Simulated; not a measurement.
# A GaN sheet with a substitutional Cu in every 8 sites: bands and core levels, part 3 of 3

Aim: core-level components, unfolded bands and work function of a GaN sheet with a substitutional Cu in every 8 sites.

DFT, PBEsol, plane-wave PAW, default files, scalar-relativistic (the session's first sound run).

So far, work function, upper face (eV): 3.88 in steps 3, 4 and 5. Also gap on the path (eV): step 2 (the plain sheet) 2.17.

In doubt: the core-hole state may not be the lowest (step 6), which bears on core levels.

## 6. Core levels by total-energy differences

This step: DFT, PBEsol, plane-wave PAW, default files, scalar-relativistic.

XPS shifts tell sites apart. Each chosen atom gets a core hole in a self-consistent pass of its own.

Input file input.yaml:

```yaml
crystal:
  lattice:
    - [6.42, 0.0, 0.0]
    - [-3.21, 5.5598830923, 0.0]
    - [0.0, 0.0, 14.6316949909]
  atoms:
    - { symbol: Cu_h, position: [0.8422804725, 0.6553506074, 0.5681654128], spin: 0.6 }
    - { symbol: Ga, position: [0.6507697128, 0.8468046662, 0.5165574898], spin: 0.3 }
    - { symbol: "N", position: [0.3317161896, 0.1658712999, 0.4527513415] }
    - { symbol: Ga_h, position: [0.1662304209, 0.3313762343, 0.4715447589] }
    - { symbol: N_h, position: [0.3325962261, 0.6653819692, 0.4762965616] }
    - { symbol: Ga_h, position: [0.6703310575, 0.3344633238, 0.4591408114], spin: 0.3 }
    - { symbol: Ga, position: [0.1630820358, 0.827226443, 0.4590940353], spin: 0.3 }
    - { symbol: N_h, position: [0.8322268439, 0.1650067473, 0.4763234926] }
magnetization:
  spin_polarized: true
kpoints:
  mp_grid: { grid: [12, 12, 1] }
scf:
  occupations: { method: fermi_dirac, width: 0.03 }
  n_extra_bands: 8
hamiltonian:
  xc: pbesol
  pseudopotentials: { kind: paw }
output:
  forces: true
  write_potential: true
  volumetric_format: []
  core_levels:
    shells: { Ga_h: "2p", Cu_h: "2p", N_h: "1s" }
    counted_from: fermi_level
efield:
  axis: 3
  dipole_correction: true
```

Started as:

```console
$ dft run input.yaml --threads 4 --pin off --max-ram 14336MiB --backend cpu --events-out ev --progress --plain --runs-dir out
```

Wall time 19 min (4 threads of Arm Neoverse V1, shared host); peak memory 2.9 GiB; 75 min of CPU time.

Numbers from this step:

* free energy: -22694.1799 eV
* energy at zero smearing: -22694.1773 eV
* smearing term TS: 0.005253 eV
* Fermi energy: -1.057 eV
* work function, upper face: 3.882 eV
* work function, lower face: 4.099 eV

Levels are total-energy differences with one electron taken from the core. The electron goes to the Fermi level, so the difference is a binding energy from E_F. The hole's nearest image is 6.4 Å away.

```csv
atom,region,shell,level (eV),shift (eV),j lines (eV),doubts
Cu1,centre,2p,936.35,-,949.72 / 929.66,"seeded moment not kept, stability check not made"
Ga4,far,2p,1121.21,+0.74,1139.26 / 1112.18,"seeded moment not kept, stability check not made"
N5,next shell,1s,394.06,+0.00,-,"seeded moment not kept, stability check not made"
Ga6,centre,2p,1120.47,+0.00,1138.52 / 1111.44,"seeded moment not kept, stability check not made"
N8,next shell,1s,394.06,+0.00,-,"seeded moment not kept, stability check not made"
```

Levels of p, d and f shells are means over their two j lines, weighted by degeneracy; the splitting comes from the atom's own solve. Shifts count from the last listed atom of each element.

The Ga 2p3/2 lines of the listed atoms alone (other atoms of the cell aren't counted), as Gaussians 0.8 eV wide, no depth weighting. Table of intensity by Ga 2p3/2 level; read off at these points:

Ga 2p3/2 level (eV), intensity (%) and a bar:
```
  1110.00          0 
  1110.10          0 
  1110.20          0 
  1110.30          0 
  1110.40          1 
  1110.50          2 #
  1110.60          4 #
  1110.70          8 ##
  1110.80         15 ####
  1110.90         25 #######
  1111.00         38 ###########
  1111.10         53 ################
  1111.20         70 #####################
  1111.30         84 #########################
  1111.40         94 ############################
  1111.50         99 ##############################
  1111.60        100 ##############################
  1111.70         99 ##############################
  1111.80         98 #############################
  1111.90         98 ##############################
  1112.00        100 ##############################
  1112.06        100 ##############################
  1112.10        100 ##############################
  1112.20         96 #############################
  1112.30         87 ##########################
  1112.40         74 ######################
  1112.50         58 #################
  1112.60         42 #############
  1112.70         28 ########
  1112.80         17 #####
  1112.90         10 ###
  1113.00          5 #
  1113.10          2 #
  1113.20          1 
  1113.30          0 
  1113.40          0 
  1113.50          0 
  1113.60          0
```

The N 1s lines of the listed atoms alone (other atoms of the cell aren't counted), as Gaussians 0.8 eV wide, no depth weighting. Table of intensity by N 1s level; read off at these points:

```csv
N 1s level (eV),intensity (%)
392.60,0.00975
392.70,0.0331
392.80,0.103
392.90,0.294
393.00,0.768
393.10,1.84
393.20,4.05
393.30,8.18
393.40,15.1
393.50,25.7
393.60,40.0
393.70,57.0
393.80,74.6
393.90,89.5
394.00,98.4
394.07,100.0
394.10,99.3
394.20,91.9
394.30,78.0
394.40,60.7
394.50,43.3
394.60,28.3
394.70,17.0
394.80,9.35
394.90,4.72
395.00,2.18
395.10,0.926
395.20,0.360
395.30,0.128
395.40,0.0420
395.50,0.0126
```

No moment survives the cycle: this start ends non-magnetic.

## 7. Outcome

| Quantity | Value |
| --- | --- |
| work function | 3.88 eV (other face 4.10 eV) |
| Cu 3d centre of the filled part above −10 eV, from the plotted curve, centre | -3.06 eV |
| Ga core shifts among the listed atoms, from the last listed one | +0.00 to +0.74 eV |

The Fermi level of a GaN sheet with a substitutional Cu in every 8 sites lies 3.88 eV (other face 4.10 eV) below the vacuum. Core shifts: Ga +0.00 to +0.74 eV. Among the sites run, the most bound Ga 2p level is that of Ga4 (far), bonded to 3 N; the least bound, 0.74 eV shallower, that of Ga6 (centre), bonded to 2 N. That is the order that electronegative neighbours give as a rule, though screening of the hole enters too. At 21.2 eV the valence spectrum has its highest listed peaks within 10.8 eV at 2.0 eV (N 2p), 3.1 eV (N 2p), 4.5 eV (N 2p) and 6.8 eV (N 2p). At 1486.7 eV the valence spectrum has its highest listed peak within 13 eV at 3.0 eV (Cu 3d), and the deeper Ga 3d line at 14.8 eV is higher still (without the spin–orbit splitting that a measurement shows). The shell named is the one with most of the intensity, cross sections included, not always the one with most states there. In the main run, from 1486.7 eV towards hard X-rays the Ga 4s share grows by 29 points, as its cross section falls more slowly with photon energy than those of the shells it gains on. With spin-orbit coupling on, the work function stays within 0.02 eV. Semilocal functionals put filled localised shells such as Ga 3d too near the top of the filled states. Small or evenly spaced maxima in the DOS and spectra can be ripples of the k-mesh. At this density the changes form an ordered array, so the bands, the Fermi level and the work function aren't those of a dilute defect.

[Logs are printed without paths, hosts, clocks, repeated set-up lines and the standing remarks that a program may print on its own settings, such as how far it seeks lower states.]

[Hosts, paths, dates, database ids (printed as entryN), source tags and the programs' standing remarks are cut or masked in the printed files.]

[Maps of the electrostatic potential energy from the program leave out the sawtooth potential of an applied field or a dipole correction, so their vacuum need not be flat; work functions include it.]
